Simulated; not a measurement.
# B on Au(111): change of the work function

How does B on the fcc site change the work function of Au(111) as the layer fills?

Program: an electronic-structure code. Level of theory: plane-wave DFT, PBE, built-in PAW. Results are calculated unless marked as measured.

## Step 1: The structure

The cell holds 4 atoms: 4 Au. Its edges and angles: a = 2.885 Å, b = 2.885 Å, c = 25.067 Å, α = 90.0°, β = 90.0°, γ = 60.0°. Vacuum lies along c.

## Step 2: The clean slab

The bare slab comes first, as the zero from which every change is counted. The two lowest layers are held at bulk places and the upper ones relax. The dipole correction removes the false field that a one-sided slab makes across the periodic vacuum, so each face gets a flat vacuum level of its own.

input.yaml reads:

```yaml
crystal:
  lattice:
    - [2.8849956672, 0.0, 0.0]
    - [1.4424978336, 2.4984795376, 0.0]
    - [0.0, 0.0, 25.0667672949]
  atoms:
    - { symbol: Au, position: [0.0, 0.0, 0.3590411118] }
    - { symbol: Au, position: [0.3333333333, 0.3333333333, 0.4530137039] }
    - { symbol: Au, position: [0.6666666667, 0.6666666667, 0.5469862961] }
    - { symbol: Au, position: [0.0, 0.0, 0.6409588882] }
kpoints:
  mp_grid: { grid: [12, 12, 1] }
hamiltonian:
  xc: pbe
scf:
  occupations: { method: fermi_dirac, width: 0.1 }
  convergence: { dr2_threshold: 1.0e-08 }
efield:
  axis: 3
  dipole_correction: true
  ramp_position: 0.97
  ramp_width: 0.06
relax:
  f_tol: 0.02
  max_steps: 60
  constraints: [{ sites: [0, 1] }]
output:
  write_potential: true
  write_density: true
  volumetric_format: npy
```

Launch:

```
$ dft run input.yaml --threads 4 --pin off --max-ram 16384MiB --backend cpu --events-out ev --progress --plain --runs-dir out
```

Numbers of over 12 decimals in the logs are rounded to 6 here.

Output:

```text
Engine: dft, aarch64-unknown-linux-gnu
Pseudopotentials: kind: paw
Pseudopotential: Au, paw, valence charge 19, recommended cutoff 420 eV (normal), Au.paw
Functional definition: PBE
  parameter kappa = 0.804
  parameter beta = 0.066725
  exchange = pbe_x(kappa = kappa, mu = beta*pi^2/3)
  correlation = pbe_c(beta = beta)
Crystal: 4 atoms, lattice volume = 180.684 Å³
Basis set: ecut = 420 eV, 3551 PW (Γ), exchange–correlation on 40×40×360 points (8 copies of the dense FFT grid, shifted against one another)
Bands: 46, of which v1, the nominal top of the filled ones, is band 38 counted from 1 (37 counted from 0)
Symmetry: 6 space group operations
k-points: 19 of 144 (time reversal used)
Non-local potential: Au, projectors of the file, l = 0: 3, l = 1: 2, l = 2: 2, l = 3: 1
PAW form: soft (Blöchl's): semilocal exchange-correlation on the pseudo side does not see the compensation charge
PAW one-centre angular grid: Au, 590 points (default); XC on 64 Gauss nodes
Initial density: superposition of atomic densities (neutral atoms: chi_scale 0, normalization atom), corrected by the library's trained network
Initial wavefunctions: pseudopotential atomic-orbital guess
Functional: x = pbe(κ = 0.804, μ = 0.219515), c = pbe(β = 0.066725)
SCF iter   1: F=—  HF=-52596.643584 eV  |F-HF|=—  |Δ(HF+E_count)|=         —  Δρ=2.65e-3  dr2=1.90e-1  ethr=1.77e-3  p=0.000 e·Å  D=2.37e-14 V/Å  ΔV_dip=-0.00 eV  dr2_dipole=3.36e-8  V_vac-E_F(+/−)=4.66/4.66 eV  ⟨swp⟩=8.5  Hψ=3805  notcnv=0  defer=13
efield: sawtooth ramp at fractional position 0.9700 (set: `efield.ramp_position`, or a place that a band, a saddle search or an elastic batch's reference lends), width 0.0600; the density the first Hamiltonian is built on has a dipole p = 0.000 e·Å; the dipole correction subtracts the counter field D = 2.37e-14 V/Å, which shifts the + side's vacuum level by -0.00 eV against the − side's; the planar-averaged density in the ramp window peaks in size at 8.1e-6 e/Å³
preconditioner: auto → LDOS  [metal: Δε(μ)=0.172 eV  Ē_g=9.110 eV  σ=0.100 eV  W_gap=0.38  n_scr=18 (ndim 8)  ℏωp=18.3 eV  f_vac=0.579  D(μ)=1.84/eV (n_scr^D=10)  β→1.0]
SCF iter   2: F=—  HF=-52596.644384 eV  |F-HF|=—  |Δ(HF+E_count)|=   8.00e-4  Δρ=2.54e-3  dr2=2.99e-2  ethr=2.50e-4  p=-0.000 e·Å  D=-4.26e-5 V/Å  ΔV_dip=0.00 eV  dr2_dipole=1.07e-8  V_vac-E_F(+/−)=5.15/5.15 eV  ⟨swp⟩=2.2  Hψ=1469  notcnv=0  defer=30
SCF iter   3: F=—  HF=-52596.638979 eV  |F-HF|=—  |Δ(HF+E_count)|=   5.40e-3  Δρ=5.04e-4  dr2=1.80e-3  ethr=3.94e-5  p=-0.000 e·Å  D=-1.46e-5 V/Å  ΔV_dip=0.00 eV  dr2_dipole=1.41e-8  V_vac-E_F(+/−)=5.06/5.05 eV  ⟨swp⟩=2.0  Hψ=1309  notcnv=0  defer=30
SCF iter   4: F=—  HF=-52596.638909 eV  |F-HF|=—  |Δ(HF+E_count)|=   6.97e-5  Δρ=2.39e-4  dr2=4.64e-4  ethr=2.37e-6  p=-0.000 e·Å  D=-5.97e-6 V/Å  ΔV_dip=0.00 eV  dr2_dipole=7.06e-11  V_vac-E_F(+/−)=5.08/5.08 eV  ⟨swp⟩=2.3  Hψ=1444  notcnv=0  defer=30
SCF iter   5: F=—  HF=-52596.638859 eV  |F-HF|=—  |Δ(HF+E_count)|=   5.07e-5  Δρ=6.27e-5  dr2=1.28e-5  ethr=6.10e-7  p=-0.000 e·Å  D=-2.83e-6 V/Å  ΔV_dip=0.00 eV  dr2_dipole=2.71e-11  V_vac-E_F(+/−)=5.09/5.09 eV  ⟨swp⟩=2.1  Hψ=1264  notcnv=0  defer=30
SCF iter   6: F=—  HF=-52596.638839 eV  |F-HF|=—  |Δ(HF+E_count)|=   2.00e-5  Δρ=1.93e-5  dr2=5.65e-7  ethr=1.68e-8  p=-0.000 e·Å  D=-1.46e-6 V/Å  ΔV_dip=0.00 eV  dr2_dipole=6.15e-11  V_vac-E_F(+/−)=5.09/5.09 eV  ⟨swp⟩=3.1  Hψ=1629  notcnv=0  defer=30
SCF iter   7: F=—  HF=-52596.638889 eV  |F-HF|=—  |Δ(HF+E_count)|=   5.02e-5  Δρ=6.30e-6  dr2=5.33e-8  ethr=7.43e-10  p=-0.000 e·Å  D=-6.57e-7 V/Å  ΔV_dip=0.00 eV  dr2_dipole=1.61e-11  V_vac-E_F(+/−)=5.09/5.09 eV  ⟨swp⟩=2.0  Hψ=1292  notcnv=0  defer=30
SCF iter   8: F=-52596.638889 eV  HF=-52596.638889 eV  |F-HF|=8.66e-9  |Δ(HF+E_count)|=   2.57e-7  Δρ=1.33e-6  dr2=2.76e-9  ethr=1.32e-11  p=-0.000 e·Å  D=-9.20e-8 V/Å  ΔV_dip=0.00 eV  dr2_dipole=5.08e-13  V_vac-E_F(+/−)=5.09/5.09 eV  ⟨swp⟩=10.6  Hψ=6254  notcnv=0
SCF 1 converged in 8 iterations: F = -52596.638889 eV  dr2 = 2.76e-9
  greatest PAW one-centre occupation: 1.000 electrons in one spin orbital (limit 2), on the Au atom at site 0 (counted from 0), in its partial waves of l = 0
relax step   1: F+E_penalty+E_count = -52596.63888925 eV  Δ(F+E_penalty+E_count) = +0.000e0 eV  max|allowed force component| = 4.529e-1 eV/Å  Δτ_max = 0.0000 Å  (8 SCF iters, accepted)
Initial density: handed on by an earlier stage of this run
Initial wavefunctions: those handed on with the density
iter 1 solved again at ethr=6.60e-5 eV; its pass at ethr=3.10e-3 eV (dr2=5.02e-2 eV) is discarded
SCF iter   1: F=—  HF=-52596.690385 eV  |F-HF|=—  |Δ(HF+E_count)|=         —  Δρ=5.26e-3  dr2=5.37e-2  ethr=6.60e-5  p=0.000 e·Å  D=2.10e-6 V/Å  ΔV_dip=-0.00 eV  dr2_dipole=6.16e-4  V_vac-E_F(+/−)=5.11/5.11 eV  ⟨swp⟩=2.0  Hψ=3735  notcnv=0  defer=19
efield: sawtooth ramp at fractional position 0.9700 (set: `efield.ramp_position`, or a place that a band, a saddle search or an elastic batch's reference lends), width 0.0600; the density the first Hamiltonian is built on has a dipole p = 0.000 e·Å; the dipole correction subtracts the counter field D = 2.10e-6 V/Å, which shifts the + side's vacuum level by -0.00 eV against the − side's; the planar-averaged density in the ramp window peaks in size at 1.2e-5 e/Å³
preconditioner: auto → LDOS  [metal: Δε(μ)=0.042 eV  Ē_g=9.104 eV  σ=0.100 eV  W_gap=0.10  n_scr=18 (ndim 8)  ℏωp=18.3 eV  f_vac=0.572  D(μ)=2.06/eV (n_scr^D=10)  β→1.0]
SCF iter   2: F=—  HF=-52596.694783 eV  |F-HF|=—  |Δ(HF+E_count)|=   4.40e-3  Δρ=3.93e-3  dr2=9.20e-2  ethr=6.60e-5  p=0.004 e·Å  D=3.99e-3 V/Å  ΔV_dip=-0.10 eV  dr2_dipole=1.25e-2  V_vac-E_F(+/−)=4.99/5.09 eV  ⟨swp⟩=2.4  Hψ=1486  notcnv=0  defer=19
SCF iter   3: F=—  HF=-52596.676923 eV  |F-HF|=—  |Δ(HF+E_count)|=   1.79e-2  Δρ=6.43e-4  dr2=3.08e-3  ethr=6.60e-5  p=-0.002 e·Å  D=-1.74e-3 V/Å  ΔV_dip=0.04 eV  dr2_dipole=9.43e-4  V_vac-E_F(+/−)=5.14/5.10 eV  ⟨swp⟩=2.1  Hψ=1442  notcnv=0  defer=19
SCF iter   4: F=—  HF=-52596.676895 eV  |F-HF|=—  |Δ(HF+E_count)|=   2.77e-5  Δρ=3.74e-4  dr2=7.20e-4  ethr=4.05e-6  p=-0.002 e·Å  D=-2.42e-3 V/Å  ΔV_dip=0.06 eV  dr2_dipole=5.96e-5  V_vac-E_F(+/−)=5.15/5.09 eV  ⟨swp⟩=2.1  Hψ=1311  notcnv=0  defer=22
SCF iter   5: F=—  HF=-52596.676747 eV  |F-HF|=—  |Δ(HF+E_count)|=   1.48e-4  Δρ=7.00e-5  dr2=3.56e-5  ethr=9.47e-7  p=-0.003 e·Å  D=-3.00e-3 V/Å  ΔV_dip=0.08 eV  dr2_dipole=5.36e-6  V_vac-E_F(+/−)=5.17/5.09 eV  ⟨swp⟩=2.1  Hψ=1300  notcnv=0  defer=22
[...]
efield: sawtooth ramp at fractional position 0.9700 (set: `efield.ramp_position`, or a place that a band, a saddle search or an elastic batch's reference lends), width 0.0600; the density the first Hamiltonian is built on has a dipole p = -0.003 e·Å; the dipole correction subtracts the counter field D = -2.99e-3 V/Å, which shifts the + side's vacuum level by +0.08 eV against the − side's; the planar-averaged density in the ramp window peaks in size at 1.1e-5 e/Å³
preconditioner: auto → LDOS  [metal: Δε(μ)=0.030 eV  Ē_g=9.090 eV  σ=0.100 eV  W_gap=0.07  n_scr=18 (ndim 8)  ℏωp=18.3 eV  f_vac=0.571  D(μ)=2.08/eV (n_scr^D=10)  β→1.0]
SCF iter   2: F=—  HF=-52596.680202 eV  |F-HF|=—  |Δ(HF+E_count)|=   4.92e-5  Δρ=1.03e-3  dr2=4.91e-3  ethr=7.51e-6  p=-0.001 e·Å  D=-1.07e-3 V/Å  ΔV_dip=0.03 eV  dr2_dipole=1.07e-3  V_vac-E_F(+/−)=5.12/5.09 eV  ⟨swp⟩=2.3  Hψ=1669  notcnv=0  defer=32
SCF iter   3: F=—  HF=-52596.679210 eV  |F-HF|=—  |Δ(HF+E_count)|=   9.93e-4  Δρ=1.75e-4  dr2=8.20e-5  ethr=6.46e-6  p=-0.003 e·Å  D=-2.60e-3 V/Å  ΔV_dip=0.07 eV  dr2_dipole=9.63e-6  V_vac-E_F(+/−)=5.16/5.09 eV  ⟨swp⟩=2.0  Hψ=1319  notcnv=0  defer=32
SCF iter   4: F=—  HF=-52596.679208 eV  |F-HF|=—  |Δ(HF+E_count)|=   1.73e-6  Δρ=6.40e-5  dr2=1.93e-5  ethr=1.08e-7  p=-0.003 e·Å  D=-2.59e-3 V/Å  ΔV_dip=0.06 eV  dr2_dipole=7.14e-6  V_vac-E_F(+/−)=5.15/5.09 eV  ⟨swp⟩=3.1  Hψ=1610  notcnv=0  defer=32
SCF iter   5: F=—  HF=-52596.679204 eV  |F-HF|=—  |Δ(HF+E_count)|=   3.76e-6  Δρ=3.22e-5  dr2=5.79e-6  ethr=2.54e-8  p=-0.003 e·Å  D=-2.71e-3 V/Å  ΔV_dip=0.07 eV  dr2_dipole=1.92e-6  V_vac-E_F(+/−)=5.16/5.09 eV  ⟨swp⟩=2.3  Hψ=1097  notcnv=0  defer=32
SCF iter   6: F=—  HF=-52596.679242 eV  |F-HF|=—  |Δ(HF+E_count)|=   3.76e-5  Δρ=7.79e-6  dr2=3.31e-7  ethr=7.61e-9  p=-0.003 e·Å  D=-2.76e-3 V/Å  ΔV_dip=0.07 eV  dr2_dipole=1.30e-7  V_vac-E_F(+/−)=5.16/5.09 eV  ⟨swp⟩=2.6  Hψ=1366  notcnv=0  defer=32
SCF iter   7: F=-52596.679242 eV  HF=-52596.679242 eV  |F-HF|=2.74e-8  |Δ(HF+E_count)|=   1.19e-9  Δρ=2.02e-6  dr2=8.84e-9  ethr=1.32e-11  p=-0.003 e·Å  D=-2.78e-3 V/Å  ΔV_dip=0.07 eV  dr2_dipole=7.29e-10  V_vac-E_F(+/−)=5.16/5.09 eV  ⟨swp⟩=9.0  Hψ=6701  notcnv=0
SCF 3 converged in 7 iterations: F = -52596.679242 eV  dr2 = 8.84e-9
relax step   3: F+E_penalty+E_count = -52596.67924179 eV  Δ(F+E_penalty+E_count) = -2.442e-3 eV  max|allowed force component| = 3.338e-2 eV/Å  Δτ_max = 0.0445 Å  (7 SCF iters, accepted)
SCF iter   1: F=—  HF=-52596.679314 eV  |F-HF|=—  |Δ(HF+E_count)|=         —  Δρ=2.15e-4  dr2=1.30e-4  ethr=1.62e-6  p=-0.003 e·Å  D=-2.78e-3 V/Å  ΔV_dip=0.07 eV  dr2_dipole=2.24e-5  V_vac-E_F(+/−)=5.16/5.09 eV  ⟨swp⟩=3.0  Hψ=1833  notcnv=0  defer=33
efield: sawtooth ramp at fractional position 0.9700 (set: `efield.ramp_position`, or a place that a band, a saddle search or an elastic batch's reference lends), width 0.0600; the density the first Hamiltonian is built on has a dipole p = -0.003 e·Å; the dipole correction subtracts the counter field D = -2.78e-3 V/Å, which shifts the + side's vacuum level by +0.07 eV against the − side's; the planar-averaged density in the ramp window peaks in size at 1.2e-5 e/Å³
preconditioner: auto → LDOS  [metal: Δε(μ)=0.025 eV  Ē_g=9.092 eV  σ=0.100 eV  W_gap=0.06  n_scr=18 (ndim 8)  ℏωp=18.3 eV  f_vac=0.571  D(μ)=2.08/eV (n_scr^D=10)  β→1.0]
SCF iter   2: F=—  HF=-52596.679308 eV  |F-HF|=—  |Δ(HF+E_count)|=   5.60e-6  Δρ=1.39e-4  dr2=8.08e-5  ethr=1.71e-7  p=-0.003 e·Å  D=-3.01e-3 V/Å  ΔV_dip=0.08 eV  dr2_dipole=1.10e-5  V_vac-E_F(+/−)=5.17/5.09 eV  ⟨swp⟩=2.6  Hψ=1757  notcnv=0  defer=33
SCF iter   3: F=—  HF=-52596.679289 eV  |F-HF|=—  |Δ(HF+E_count)|=   1.93e-5  Δρ=2.59e-5  dr2=1.41e-6  ethr=1.06e-7  p=-0.003 e·Å  D=-2.83e-3 V/Å  ΔV_dip=0.07 eV  dr2_dipole=1.28e-7  V_vac-E_F(+/−)=5.16/5.09 eV  ⟨swp⟩=2.0  Hψ=1266  notcnv=0  defer=33
SCF iter   4: F=—  HF=-52596.679345 eV  |F-HF|=—  |Δ(HF+E_count)|=   5.59e-5  Δρ=7.47e-6  dr2=1.30e-7  ethr=1.86e-9  p=-0.003 e·Å  D=-2.85e-3 V/Å  ΔV_dip=0.07 eV  dr2_dipole=3.26e-9  V_vac-E_F(+/−)=5.16/5.09 eV  ⟨swp⟩=2.8  Hψ=1607  notcnv=0  defer=33
SCF iter   5: F=-52596.679345 eV  HF=-52596.679345 eV  |F-HF|=1.65e-8  |Δ(HF+E_count)|=   1.93e-9  Δρ=1.59e-6  dr2=5.86e-9  ethr=1.32e-11  p=-0.003 e·Å  D=-2.84e-3 V/Å  ΔV_dip=0.07 eV  dr2_dipole=1.52e-10  V_vac-E_F(+/−)=5.16/5.09 eV  ⟨swp⟩=8.5  Hψ=6506  notcnv=0
SCF 4 converged in 5 iterations: F = -52596.679345 eV  dr2 = 5.86e-9
relax step   4: F+E_penalty+E_count = -52596.67934504 eV  Δ(F+E_penalty+E_count) = -1.032e-4 eV  max|allowed force component| = 3.323e-4 eV/Å  Δτ_max = 0.0072 Å  (5 SCF iters, accepted)
NSCF: frozen V_eff on 19 k-points
the band table was solved once a step of the walk had ended and its energy, with any forces and stress, was formed, with the checks that follow a solve (4847 applications of the Hamiltonian). They found nothing against the state; the energy, forces and stress were not computed again (output.eigenvalues in the input reference)
WARN: The input density's exchange-correlation potential varies sharply where the density is thin. Do not read a vacuum level from v_tot or v_xc, or from such a field of the output density. On a cell that repeats whose density bears no net charge and no dipole along the vacuum's axis use v_es (v_loc + v_h of the components); under efield.dipole_correction with no amplitude use v_es + v_field, which holds any external [...]
SCF converged after 5 iterations
Free energy (F): -52596.679345 eV
Harris-Foulkes:  -52596.679345 eV  (|F-HF|=1.65e-8)
Internal energy: -52596.616976 eV  (E = F + TS)
E sigma→0 (E₀):  -52596.648161 eV
Entropy (-TS):   -0.062369 eV (-15.592 meV/atom)
Fermi energy:    4.576791 eV
Dipole field:    D = -0.002861 V/Å  (p = -0.002857 e·Å, saw-weighted, corrected)
Work function:   Φ+ = 5.1611 eV   Φ− = 5.0894 eV
Levels:          The Fermi level and band energies are counted from a zero that moves with the ramp; work functions are not
--- Per-component energies (eV) ---
  E_band       = -2028.269011
  E_kinetic    = 2417.174751
  E_local      = -123812.546977  (includes V_loc(G=0)·N_el)
  E_nonlocal   = 297.482364
  E_hartree    = 60807.442107
  E_xc         = -909.996381
  E_vxc        = -1098.008811  (∫ρ·V_xc dr)
  E_paw        = -38827.364876  (= ΣΔE_a)
  E_vpaw       = -1447.265215  (= ΣTr[D̂ρ^β])
  E_aug_tail   = 0.005791  (compensation charges beyond the density's cutoff)
  E_efield     = 0.000004  (sawtooth field / dipole correction)
  E_vefield    = 0.016683  (∫n·V_field dr)
  E_ewald      = 47431.186242
  E_smearing   = -0.062369  (= −TS)
  E_closure    = 0.000000  (closes the sum)
  Σ components = -52596.679345   (vs F -52596.679345, Δ=0.00e0)
--- Forces (eV/Å), atoms counted from 1 ---
  atom   1  Au    -0.00000000     0.00000000    -0.46100372
  atom   2  Au     0.00000000    -0.00000000     0.46099678
  atom   3  Au     0.00000000    -0.00000000    -0.00028478
  atom   4  Au     0.00000000    -0.00000000     0.00033228
  max |Σ_I F_I| component: 4.06e-5 eV/Å
--- Band table (eV; the first three rows and the last of 19) ---
  k-point 0: bands = [... 34 lower, 1.7691, 2.2535, 2.2535, 2.5120, 2.5120, 3.2454, 4.5875, 8.8871, ... 4 higher]
  k-point 1: bands = [... 34 lower, 1.7913, 1.9875, 2.2470, 2.3346, 2.5176, 3.6533, 5.1813, 8.9999, ... 4 higher]
  k-point 2: bands = [... 34 lower, 1.7371, 1.7451, 2.2250, 2.5297, 2.6213, 4.3338, 6.3960, 9.3547, ... 4 higher]
  k-point 18: bands = [... 34 lower, 2.3516, 2.3787, 7.4935, 7.5162, 7.5524, 8.1112, 9.4211, 9.4522, ... 4 higher]
--- Relaxed structure (4 steps of the walk, 4 accepted, 0 SCFs on fresh bases) ---
  F+E_penalty+E_count = -52596.67934504 eV   max|allowed force component| = 3.323e-4 eV/Å
  atoms:
    - { symbol: Au, position: [0.0, 0.0, 0.359041] }
    - { symbol: Au, position: [0.333333, 0.333333, 0.453014] }
    - { symbol: Au, position: [0.666667, 0.666667, 0.550234] }
    - { symbol: Au, position: [1.4451656389014542e-17, 0, 0.649948] }
```

It took 12 s on 4 threads of Arm Neoverse V2, shared host; peak memory 0.66 GiB.

Step by step:

| step | energy less that of the first step (eV) | largest force component (eV/Å) |
| --- | --- | --- |
| 1 | 0.0000 | 0.4529 |
| 2 | -0.0379 | 0.1601 |
| 3 | -0.0404 | 0.0334 |
| 4 | -0.0405 | 0.0003 |

Forces are held to the 6 operations that the run works with; a distortion that breaks them can't arise in this run.

The atoms that moved most (Å):

| atom | dx | dy | dz | length |
| --- | --- | --- | --- | --- |
| Au4 | 0.000 | 0.000 | 0.225 | 0.225 |
| Au3 | 0.000 | 0.000 | 0.081 | 0.081 |

The relaxed structure:

```cif
data_structure
_symmetry_space_group_name_H-M 'P 1'
_symmetry_Int_Tables_number 1
_cell_length_a 2.8850
_cell_length_b 2.8850
_cell_length_c 25.0668
_cell_angle_alpha 90.000
_cell_angle_beta 90.000
_cell_angle_gamma 60.000
_cell_volume 180.68
loop_
_atom_site_label
_atom_site_type_symbol
_atom_site_fract_x
_atom_site_fract_y
_atom_site_fract_z
_atom_site_occupancy
Au1 Au 0.00000 0.00000 0.35904 1
Au2 Au 0.33333 0.33333 0.45301 1
Au3 Au 0.66667 0.66667 0.55023 1
Au4 Au 0.00000 0.00000 0.64995 1
```

This step gave:

| Item | Value |
| --- | --- |
| energy at zero smearing | -52596.6482 eV |
| work function, upper face | 5.161 eV |
| work function, lower face | 5.089 eV |
| dipole along the normal | -0.002857 e·Å |
| step between the vacuum levels | 0.07172 eV |

Running mean over 2.356 Å of the planar mean; the ramp of the sawtooth is left out. The electron's electrostatic potential energy less the Fermi level by z:

| z (Å) | electron's electrostatic potential energy less the Fermi level (eV) |
| --- | --- |
| 4 | 5.09 |
| 5 | 5.09 |
| 6 | 5.03 |
| 7 | 4.02 |
| 8 | -3.47 |
| 9 | -8.30 |
| 10 | -8.66 |
| 11 | -8.73 |
| 12 | -8.28 |
| 13 | -8.13 |
| 14 | -8.47 |
| 15 | -7.31 |
| 16 | -8.13 |
| 17 | -5.77 |
| 18 | 2.69 |
| 19 | 5.02 |
| 20 | 5.15 |
| 21 | 5.16 |
| 22 | 5.16 |

The relaxation took 4 steps and lowered the energy by 0.040 eV; the largest force on the free atoms ends at 3.3e-4 eV/Å.

The work function of the upper face is 5.16 eV.

(Continued in part 2 of 4.)

[Logs are printed without paths, hosts, clocks, repeated set-up lines and the standing remarks that a program may print on its own settings, such as how far it seeks lower states.]

[Hosts, paths, dates, database ids (printed as entryN), source tags and the programs' standing remarks are cut or masked in the printed files.]

[Maps of the electrostatic potential energy from the program leave out the sawtooth potential of an applied field or a dipole correction, so their vacuum need not be flat; planar profiles and work functions include it.]
